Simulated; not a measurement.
# Calculated records

## TiGe (model cell, started as wurtzite): relaxing the cell for a phonon run

The structure is hexagonal, space group P6_3/mmc (No. 194). Conventional cell: a = 4.449 Å, b = 4.449 Å, c = 5.064 Å, α = 90.00°, β = 90.00°, γ = 120.00°. Nearest to Ti lie 5 Ge at 2.53 to 2.57 Å. Ge has 5 Ti at 2.53 to 2.57 Å nearest. Farther neighbours are not listed.

```xyz
4
Lattice="4.4490 0.0000 0.0000 -2.2245 3.8530 0.0000 0.0000 0.0000 5.0638" Properties=species:S:1:pos:R:3 pbc="T T T"
Ti    0.0000    2.5686   -0.3165
Ti    2.2245    1.2843    2.2154
Ge    0.0000    2.5686    2.2154
Ge    2.2245    1.2843    4.7473
```

* method: DFT PBE, scalar-relativistic, plane waves, PAW
* program: unnamed code
* settings of one run: cutoff 420 eV, 10×10×8 k-mesh, Methfessel-Paxton occupations, smearing width 0.15 eV
* cost: 4 runs, 26 s in all on 4 threads of AMD EPYC 9R45, shared host (the runs of this entry)
* notes: The structure was built from a prototype and need not be the compound’s stable phase. The relaxed cell left the space group of the starting entry, even within 0.1 Å, so it may not be the phase that the entry, or a measurement on it, describes. The starting cell was built on a prototype and not taken from a measurement, so the phase need not exist.
* space group after relaxation (within 0.01 Å): P6_3/mmc
* lattice constant a: 4.449 Å
* lattice constant b: 4.449 Å
* lattice constant c: 5.064 Å
* volume per atom: 21.7 Å³

The forces vanish by symmetry and the pressure is 0.001 GPa, within the tolerances set. The cell now holds 21.70 Å³/atom. Within 0.01 Å the structure now has space group P6_3/mmc, not the P6_3mc of the start. The relaxation keeps the symmetry of its start, so it says nothing on stability against lower symmetry.

[Logs are printed without paths, hosts, clocks, repeated set-up lines and the standing remarks that a program may print on its own settings, such as how far it seeks lower states.]

[Hosts, paths, dates, database ids (printed as entryN), source tags and the programs' standing remarks are cut or masked in the printed files.]
